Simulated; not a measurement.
# Pb/HfS2/Pb: the effect of an inserted layer, part 7 of 7

Aim: how does a layer inserted at one face change the conductance of Pb/HfS2/Pb? Both electrodes are Pb fcc(111); the barrier is HfS2 1T layers (two layers in the relaxed core). In the first transport cell, after relaxation, the nearest pair of electrode and barrier is Pb–S at 3.61 Å, at a slant, too long for a bond, at the lower face and Pb–S at 3.61 Å, at a slant, too long for a bond, at the upper one. A gap without bonds adds to the barrier. Added layers are forced onto the same net, whatever their own spacing. All share a net of side 3.63 Å, which strains the lower electrode by +2.1 % and the barrier by +0.0 %, against typed lattice constants near PBE's. The first steps treat the bulk electrodes alone.

PBE+D3(BJ) DFT, plane waves, PAW files (the session's first sound run).

So far, transmission at the Fermi level (a spin, zone mean): step 4 (the open system: T(E), inserted clean, atomic planes in the barrier 6) 0.0528; step 7 (T(E) of the junction, inserted 1 monolayer of Al at the left face, gap between …) 0.0248; step 8 (conductance, inserted 1 monolayer of Al at the left face, gap between the …) 0.0326; step 10 (the open system: T(E), inserted 1 monolayer of Cu at the left face, gap between …) 0.0471; step 11 (conductance, inserted 1 monolayer of Cu at the left face, gap between th.

**13. A check of the settings: basis.ecutrho_ratio = 9**

This step: PBE DFT, plane waves, PAW files; ballistic transmission by layer matching between semi-infinite leads; changed: basis.ecutrho_ratio = 9.

System of this step: Pb/HfS2/Pb. The cell holds 22 atoms: 16 Pb, 4 S and 2 Hf. Cell: a = 3.630 Å, b = 3.630 Å, c = 67.568 Å, α = 90.0°, β = 90.0°, γ = 120.0°. Regions: left electrode, 8 atoms (8 Pb); barrier, 6 atoms (4 S and 2 Hf); right electrode, 8 atoms (8 Pb). Vacuum lies along c.

This run repeats an earlier one, its twin (the spectrum run, 6 atomic planes between the electrodes, clean), with one setting changed (basis.ecutrho_ratio; files written aside). It is meant to test whether the cutoff of the density is converged. Where the input is shown as a difference, that is against the step before, not the twin.

Contents of input.yaml:

```yaml
crystal:
  lattice:
    - [3.63, 0.0, 0.0]
    - [-1.815, 3.1436722157, 0.0]
    - [0.0, 0.0, 67.5676361145]
  atoms:
    - { symbol: Pb, position: [0.66666667, 0.33333333, 0.1035998949] }
    - { symbol: Pb, position: [0.0, 0.0, 0.144639267] }
    - { symbol: Pb, position: [0.33333333, 0.66666667, 0.1856786391] }
    - { symbol: Pb, position: [0.66666667, 0.33333333, 0.2267180111] }
    - { symbol: Pb, position: [0.0, 0.0, 0.2677573832] }
    - { symbol: Pb, position: [0.33333333, 0.66666667, 0.3087967553] }
    - { symbol: Pb, position: [0.66666667, 0.33333333, 0.3498361274] }
    - { symbol: Pb, position: [0.0, 0.0, 0.3917601107] }
    - { symbol: S, position: [0.33333333, 0.66666667, 0.4352747458] }
    - { symbol: Hf, position: [0.0, 0.0, 0.4573213362] }
    - { symbol: S, position: [0.66666667, 0.33333333, 0.4784914915] }
    - { symbol: S, position: [0.33333333, 0.66666667, 0.5215084898] }
    - { symbol: Hf, position: [0.0, 0.0, 0.5426786455] }
    - { symbol: S, position: [0.66666667, 0.33333333, 0.5647252368] }
    - { symbol: Pb, position: [0.0, 0.0, 0.6082398739] }
    - { symbol: Pb, position: [0.33333333, 0.66666667, 0.6501638726] }
    - { symbol: Pb, position: [0.66666667, 0.33333333, 0.6912032447] }
    - { symbol: Pb, position: [0.0, 0.0, 0.7322426168] }
    - { symbol: Pb, position: [0.33333333, 0.66666667, 0.7732819889] }
    - { symbol: Pb, position: [0.66666667, 0.33333333, 0.8143213609] }
    - { symbol: Pb, position: [0.0, 0.0, 0.855360733] }
    - { symbol: Pb, position: [0.33333333, 0.66666667, 0.8964001051] }
kpoints:
  mp_grid: { grid: [8, 8, 1] }
scf:
  occupations: { method: fermi_dirac, width: 0.1 }
  max_iter: 150
hamiltonian:
  xc: pbe
output:
  transmission:
    kmesh: [12, 12]
    e_range: [-2, 3]
    de: 0.1
    leads: [[3, 4], [18, 19]]
  dos: { projected: true, e_range: [-6, 5], de: 0.05 }
  write_potential: true
  write_density: true
  volumetric_format: npy
basis:
  ecutrho_ratio: 9
```

Launch:

```console
> dft run input.yaml --threads 4 --pin off --max-ram 10240MiB --backend cpu --events-out ev --progress --plain --runs-dir out
```

Numbers of over 12 decimals in the logs are rounded to 6 here.

The program printed:

```text
[...]
Crystal: 22 atoms, lattice volume = 771.050 Å³
Basis set: ecut = 420 eV, 14877 PW (Γ)
Bands: 180, of which v1, the nominal top of the filled ones, is band 150 counted from 1 (149 counted from 0)
Symmetry: 12 space group operations
[...]
k-points: 10 of 64
[...]
SCF iter   1: F=—  HF=-225562.413271 eV  |F-HF|=—  |Δ(HF+E_count)|=         —  Δρ=1.63e-3  dr2=2.75e0  ethr=1.77e-3  ⟨swp⟩=7.2  Hψ=6946  notcnv=0  defer=9
[...]
SCF iter   8: F=-225562.401652 eV  HF=-225562.401652 eV  |F-HF|=5.50e-9  |Δ(HF+E_count)|=   1.34e-8  Δρ=8.18e-7  dr2=1.20e-8  ethr=3.33e-11  ⟨swp⟩=9.1  Hψ=6836  notcnv=0
SCF 1 converged in 8 iterations: F = -225562.401652 eV  dr2 = 1.20e-8
[...]
transmission: 116 of 1140 steps passed
transmission: 228 of 1140 steps passed
[...]
transmission: 1140 of 1140 steps passed
[...]
SCF converged after 8 iterations
Free energy (F): -225562.401652 eV
[...]
Internal energy: -225562.056300 eV  (E = F + TS)
E sigma→0 (E₀):  -225562.228976 eV
Entropy (-TS):   -0.345352 eV (-15.698 meV/atom)
Fermi energy:    7.975899 eV
[...]
--- Band table (eV; the first three rows and the last of 10) ---
  k-point 0: bands = [... 146 lower, 9.3363, 9.5129, 9.7020, 9.7055, 10.9374, 11.0257, 11.6197, 11.9928, ... 26 higher]
  k-point 1: bands = [... 146 lower, 9.4207, 9.4980, 9.8643, 10.0413, 10.5312, 10.5316, 10.6400, 10.6464, ... 26 higher]
  k-point 2: bands = [... 146 lower, 8.2462, 8.2795, 8.4641, 8.4860, 8.7198, 8.7260, 9.0447, 9.0491, ... 26 higher]
  k-point 9: bands = [... 146 lower, 6.2271, 6.2273, 6.3096, 6.3125, 6.9463, 6.9464, 7.0789, 7.0792, ... 26 higher]
--- Transmission ---
  basis      : 97 plane waves across, 60 finite elements along
  points     : 19, standing for a mesh of 12 x 12
[...]
channels       : 1.381944e0 a spin
[...]
slowest decay  : 0.0955 /Å at (0.5000, 0.0000)
[...]
channels       : 1.381944e0 a spin
[...]
slowest decay  : 0.0971 /Å at (0.5000, 0.0000)
  junction   : crystal 0 to crystal 1, 16.01 to 50.16 Å
    transmission   : 5.279754e-2 a spin
[...]
```

Wall time 3.6 min (4 threads of Arm Neoverse N1, shared host); peak memory 4.3 GiB; 14 min of CPU time.

Numbers from this step:

```yaml
free_energy: -225562.4017 eV
fermi_energy: 7.976 eV
transmission_at_the_fermi_level_a_spin_zone_mean: 0.05280
channels_of_the_lower_lead: 1.382
channels_of_the_upper_lead: 1.382
potential_step_in_the_lower_lead: 37.2 meV
potential_step_in_the_upper_lead: 37.2 meV
```

One spin. Table of transmission, zone mean by energy, zero at the Fermi level:

```
energy (eV)  transmission, zone mean
      -2.00                    0.218
      -1.80                    0.190
      -1.70                   0.0988
      -1.50                   0.0303
      -1.30                   0.0120
      -1.10                  0.00624
      -1.00                  0.00483
      -0.80                  0.00333
      -0.60                  0.00264
      -0.40                  0.00268
      -0.30                  0.00331
      -0.10                   0.0363
       0.00                   0.0528
       0.10                   0.0721
       0.20                   0.0920
       0.30                    0.123
       0.40                   0.0912
       0.60                   0.0560
       0.80                    0.170
       0.90                    0.100
       1.10                   0.0473
       1.30                   0.0822
       1.40                   0.0767
       1.60                   0.0968
       1.80                    0.167
       2.00                    0.204
       2.10                    0.143
       2.20                    0.209
       2.30                    0.197
       2.50                    0.188
       2.70                    0.184
       2.80                    0.140
       3.00                    0.282
```

One spin. Table of open channels, zone mean by energy, zero at the Fermi level:

```
energy (eV)  lower lead  upper lead
      -2.00        1.59        1.59
      -1.90        1.51        1.51
      -1.70        1.22        1.26
      -1.60       0.882       0.965
      -1.50       0.924       0.965
      -1.30       0.924       0.924
      -1.20        1.17        1.09
      -1.10        1.22        1.22
      -0.90        1.09        1.09
      -0.80        1.26        1.26
      -0.60        1.34        1.34
      -0.50        1.26        1.26
      -0.40        1.26        1.26
      -0.20        1.55        1.51
      -0.10        1.38        1.47
       0.00        1.38        1.38
       0.20        1.38        1.38
       0.30        1.34        1.34
       0.40        1.34        1.34
       0.60        1.47        1.47
       0.70        1.55        1.55
       0.80        1.59        1.59
       1.00        1.76        1.76
       1.10        1.67        1.67
       1.20        1.72        1.63
       1.40        1.72        1.72
       1.50        1.82        1.82
       1.60        1.86        1.86
       1.80        2.07        1.99
       1.90        2.07        2.07
       2.10        2.15        2.07
       2.20        2.15        2.15
       2.30        2.15        2.15
       2.50        2.15        2.15
       2.60        2.09        2.09
       2.70        2.13        2.05
       2.90        2.22        2.22
       3.00        2.22        2.22
```

Transmission over k1 and k2. At 0.0000 eV from the Fermi level; zeros and values more than six decades under the largest are shown at that floor.

log10 of the mean of each cell; the least values stand at a floor. Values, 12 rows by 12 columns:
```
-1.5  0.0 -2.0 -4.5 -4.5 -2.0  0.0 -1.5 -2.6 -4.6 -4.6 -2.6
-4.0 -2.0 -0.7 -2.2 -3.7 -2.2 -0.7 -2.0 -4.0 -4.6 -4.1 -4.6
-6.0 -4.5 -2.2 -2.2 -3.2 -3.2 -2.2 -2.2 -4.5 -6.0 -4.6 -4.6
-4.0 -4.5 -3.7 -3.2 -3.0 -2.7 -3.0 -3.2 -3.7 -4.5 -4.0 -2.6
-1.5 -2.0 -2.2 -3.2 -2.7 -1.9 -1.9 -2.7 -3.2 -2.2 -2.0 -1.5
-6.0  0.0 -0.7 -2.2 -3.0 -1.9 -1.7 -1.9 -3.0 -2.2 -0.7  0.0
-1.5 -1.5 -2.0 -2.2 -3.2 -2.7 -1.9 -1.9 -2.7 -3.2 -2.2 -2.0
-4.0 -2.6 -4.0 -4.5 -3.7 -3.2 -3.0 -2.7 -3.0 -3.2 -3.7 -4.5
-6.0 -4.6 -4.6 -6.0 -4.5 -2.2 -2.2 -3.2 -3.2 -2.2 -2.2 -4.5
-4.0 -4.6 -4.1 -4.6 -4.0 -2.0 -0.7 -2.2 -3.7 -2.2 -0.7 -2.0
-1.5 -2.6 -4.6 -4.6 -2.6 -1.5  0.0 -2.0 -4.5 -4.5 -2.0  0.0
-6.0 -1.5 -4.0 -6.0 -4.0 -1.5 -6.0 -1.5 -4.0 -6.0 -4.0 -1.5
```
Columns: k1 (b1) from -0.5 to 0.417; rows upwards: k2 (b2) from -0.5 to 0.417.

Open channels of the lower lead over k1 and k2. At 0.0000 eV from the Fermi level.

Values, 12 rows by 12 columns:
```
1.00 1.00 1.00 1.00 1.00 1.00 1.00 1.00 3.00 2.00 2.00 3.00
1.00 1.00 2.00 2.00 2.00 2.00 2.00 1.00 1.00 2.00 3.00 2.00
1.00 1.00 2.00 2.00 1.00 1.00 2.00 2.00 1.00 1.00 2.00 2.00
1.00 1.00 2.00 1.00 1.00 1.00 1.00 1.00 2.00 1.00 1.00 3.00
1.00 1.00 2.00 1.00 1.00 1.00 1.00 1.00 1.00 2.00 1.00 1.00
0.00 1.00 2.00 2.00 1.00 1.00 1.00 1.00 1.00 2.00 2.00 1.00
1.00 1.00 1.00 2.00 1.00 1.00 1.00 1.00 1.00 1.00 2.00 1.00
1.00 3.00 1.00 1.00 2.00 1.00 1.00 1.00 1.00 1.00 2.00 1.00
1.00 2.00 2.00 1.00 1.00 2.00 2.00 1.00 1.00 2.00 2.00 1.00
1.00 2.00 3.00 2.00 1.00 1.00 2.00 2.00 2.00 2.00 2.00 1.00
1.00 3.00 2.00 2.00 3.00 1.00 1.00 1.00 1.00 1.00 1.00 1.00
0.00 1.00 1.00 1.00 1.00 1.00 0.00 1.00 1.00 1.00 1.00 1.00
```
Columns: k1 (b1) from -0.5 to 0.417; rows upwards: k2 (b2) from -0.5 to 0.417.

Projected DOS an atom over height of the atomic layer and energy from the Fermi level. Layers: Pb Pb Pb Pb Pb Pb Pb Pb S Hf S S Hf S Pb Pb Pb Pb Pb Pb Pb Pb; projections on atoms miss part of the total, and the computed bands can run out at the top of the range; a column is the mean of 2 neighbouring layers, the last of those left over.

Ten even steps from '0' (0.00 states/eV) to '9' (1.65 states/eV), each cell a mean:
```
00000000000
11111011111
22222122222
32233033223
44448184444
54454145445
44443034444
43344044334
33334043333
33332023333
33331013333
22220002222
33230003233
53341314335
45534743554
23323832332
11114841111
00009890000
00005450000
00006660000
00004440000
00002220000
```
Columns: height of the atomic layer (Å) from 8.39 to 59.2 (not evenly spaced); rows upwards: energy from the Fermi level (eV) from -6 to 5.

The transmission at the Fermi level, both spins, is 0.106 against 0.106 in the twin: no change within 1 %.

**14. Summary of results**

| Quantity | Value |
| --- | --- |
| conductance, clean | 4.2e13 S/m² |
| conductance, 1 monolayer of Al at the left face | 2.1e13 S/m² |
| conductance, 1 monolayer of Cu at the left face | 2.5e13 S/m² |

What this shows: With 1 monolayer of Al at the left face the conductance is 0.50 times that of the clean junction. With 1 monolayer of Cu at the left face the conductance is 0.61 times that of the clean junction, a change inside the error estimates. The program's largest error estimate on these conductances is 77 %, from the leads' potential steps, in the run that gave 4.2e13 S/m². In 3 of these 3 runs a lead's potential steps by more than 25 meV, which the program flags as too much. No spin-orbit coupling, phonons, disorder or image charges enter; the interfaces are ordered, one cell wide and lattice-matched by strain. Semilocal gaps are too small, which can bring a band edge of the barrier nearer to the Fermi level than it is.

[Logs are printed without paths, hosts, clocks, repeated set-up lines and the standing remarks that a program may print on its own settings, such as how far it seeks lower states.]

[Hosts, paths, dates, database ids (printed as entryN), source tags and the programs' standing remarks are cut or masked in the printed files.]
